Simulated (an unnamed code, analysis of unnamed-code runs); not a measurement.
# Migration in VPO5 (Cc): V_O hop (2.7 Å), charge 0, part 2 of 5

Wanted: path and barrier of a jump of O in VPO5 (Cc) at charge 0. The case: V_O hop (2.7 Å), in a cell of 28 host atoms with 1 O taken out.

unnamed code; plane-wave PAW DFT, PBEsol; nudged elastic band between two relaxed defect structures.

So far: Set-up; Relaxation of the start point, charge 0.

## (3) Relaxation of the end point, charge 0

Level of this step: plane-wave PAW DFT, PBEsol; relaxation of all atoms of a defect supercell (unnamed code).

The end point is relaxed in the same cell and settings, so that the two energies compare.

q0.end/input.yaml

```yaml
crystal:
  lattice:
    - [7.23135339, 0.0, 0.0231586]
    - [0.0, 7.01126236, 0.0]
    - [-3.25407702, 0.0, 6.49855959]
  atoms:
    - { symbol: V, position: [0.21312115, 0.73240501, 0.46333313] }
    - { symbol: V, position: [0.71312115, 0.23240501, 0.46333313] }
[... 2 atom lines left out ...]
    - { symbol: P, position: [0.00339034, 0.87804222, 0.75278919] }
    - { symbol: P, position: [0.50339034, 0.37804222, 0.75278919] }
[... 3 atom lines left out ...]
    - { symbol: O, position: [0.66707508, 0.50785609, 0.91924169] }
[... 1 atom line left out ...]
    - { symbol: O, position: [0.33512307, 0.50158382, 0.08409146] }
[... 1 atom line left out ...]
    - { symbol: O, position: [0.16707508, 0.99214391, 0.41924169] }
[... 1 atom line left out ...]
    - { symbol: O, position: [0.4076997, 0.75104599, 0.35851963] }
[... 3 atom lines left out ...]
    - { symbol: O, position: [0.338352, 0.494278, 0.58187] }
[... 1 atom line left out ...]
    - { symbol: O, position: [0.4076997, 0.24895401, 0.85851963] }
[... 1 atom line left out ...]
    - { symbol: O, position: [0.01747533, 0.65899674, 0.267993] }
[... 1 atom line left out ...]
    - { symbol: O, position: [0.01747533, 0.34100326, 0.767993] }
    - { symbol: O, position: [0.51747533, 0.84100326, 0.767993] }
basis:
  ecutwfc: 420
  xc_grid: 2
hamiltonian:
  xc: pbesol
kpoints:
  mp_grid: { grid: [1, 1, 1] }
scf:
  occupations: { method: fixed }
  max_iter: 60
output:
  forces: true
relax:
  f_tol: 0.02
  max_steps: 70
  random_displacement: { amplitude: 0.03, seed: 6192 }
```

Started as:

```bash
$ dft run input.yaml --threads 4 --pin off --max-ram 7536MiB --backend cpu --events-out ev --progress --plain --runs-dir out
```

Numbers of over 12 decimals in the logs are rounded to 6 here.

What it wrote:

```text
[...]
Crystal: 27 atoms, lattice volume = 330.011 Å³
Basis set: ecut = 420 eV, 6445 PW (Γ), exchange–correlation on 100×96×100 points (8 copies of the dense FFT grid, shifted against one another)
Bands: 120, of which v1, the nominal top of the filled ones, is band 93 counted from 1 (92 counted from 0)
Symmetry: 1 space group operations
k-points: 1
[...]
SCF iter   1: F=—  HF=-25168.533661 eV  |F-HF|=—  |Δ(HF+E_count)|=         —  Δρ=1.75e-2  dr2=9.51e-1  ethr=1.77e-3  ⟨swp⟩=5.0  Hψ=414  notcnv=0  defer=24
[...]
SCF iter  11: F=-25168.302924 eV  HF=-25168.302922 eV  |F-HF|=1.78e-6  |Δ(HF+E_count)|=   9.12e-6  Δρ=2.66e-5  dr2=2.82e-6  ethr=5.38e-9  ⟨swp⟩=5.0  Hψ=348  notcnv=0
SCF 1 converged in 11 iterations: F = -25168.302924 eV  dr2 = 2.82e-6
[...]
- { symbol: V, position: [0.708053, 0.226994, 0.459837] }
    - { symbol: V, position: [0.211511, 0.253320, 0.960370] }
    - { symbol: V, position: [0.717747, 0.767664, 0.957480] }
    - { symbol: P, position: [0.004772, 0.866103, 0.732837] }
    - { symbol: P, position: [0.493983, 0.386648, 0.757121] }
    - { symbol: P, position: [0.008580, 0.121136, 0.257986] }
    - { symbol: P, position: [0.513131, 0.613300, 0.243447] }
    - { symbol: O, position: [0.163125, 0.001913, 0.915097] }
    - { symbol: O, position: [0.665461, 0.509056, 0.926849] }
    - { symbol: O, position: [0.824320, 1.005718, 0.591507] }
    - { symbol: O, position: [0.343583, 0.495403, 0.078528] }
    - { symbol: O, position: [0.848180, -0.003670, 0.088946] }
    - { symbol: O, position: [0.172759, 0.990402, 0.432079] }
    - { symbol: O, position: [0.682004, 0.490629, 0.409232] }
    - { symbol: O, position: [0.412282, 0.733370, 0.359441] }
[...]
- { symbol: O, position: [0.020693, 0.657853, 0.275833] }
    - { symbol: O, position: [0.515171, 0.153230, 0.261855] }
    - { symbol: O, position: [0.014340, 0.337149, 0.774006] }
    - { symbol: O, position: [0.520106, 0.846922, 0.767284] }
[key lines of the parts left out:]
SCF converged after 7 iterations
Free energy (F): -25169.181616 eV
Fermi energy:    4.638979 eV
```

The job ended after 15 s (4 threads of Arm Neoverse V1, shared host; peak memory 0.45 GiB; 48 s of CPU time).

Relaxation path:

| step | energy less that of the first step (eV) | largest force component (eV/Å) |
| --- | --- | --- |
| 1 | 0.0000 | 1.9747 |
| 2 | -0.4443 | 1.2933 |
| 3 | -0.7337 | 0.4184 |
| 4 | -0.7973 | 0.5739 |
| 5 | -0.8520 | 0.1795 |
| 6 | -0.8717 | 0.1240 |
| 7 | -0.8764 | 0.0627 |
| 8 | -0.8781 | 0.0213 |
| 9 | -0.8785 | 0.0408 |
| 10 | -0.8787 | 0.0170 |

The atoms that moved most (Å, from the sites as typed, ahead of the random displacement, the mean shift of all atoms taken out):

| atom | dx | dy | dz | length |
| --- | --- | --- | --- | --- |
| O20 | -0.278 | 0.201 | 0.241 | 0.419 |
| O21 | -0.112 | 0.186 | -0.144 | 0.261 |
| P5 | 0.070 | -0.079 | -0.130 | 0.167 |
| O15 | 0.136 | -0.006 | -0.065 | 0.150 |
| O11 | -0.107 | 0.056 | 0.048 | 0.130 |
| P8 | 0.096 | -0.056 | -0.061 | 0.127 |
| V1 | 0.104 | 0.042 | -0.048 | 0.122 |
| O16 | 0.025 | -0.119 | 0.006 | 0.122 |

Neighbours of O20 at the end:

```
atom  distance (Å)
  P6         1.550
  V1         1.852
 O22         2.509
 O10         2.518
 O21         2.568
 O24         2.640
 O27         2.662
 O16         2.716
```

Read from the output:

```
free energy                                                                                       : -25169.1816 eV
largest move from the ideal geometry of this structure, a common shift of the far atoms taken out : 0.4432 Å
```

The relaxation gained 0.879 eV and ended with a largest force component of 0.017 eV/Å. The end lies 0.070 eV above the start.

(Continued in part 3 of 5.)

[Logs are printed without paths, hosts, clocks, repeated set-up lines and the standing remarks that a program may print on its own settings, such as how far it seeks lower states.]

[Hosts, paths, dates, database ids (printed as entryN), source tags and the programs' standing remarks are cut or masked in the printed files.]
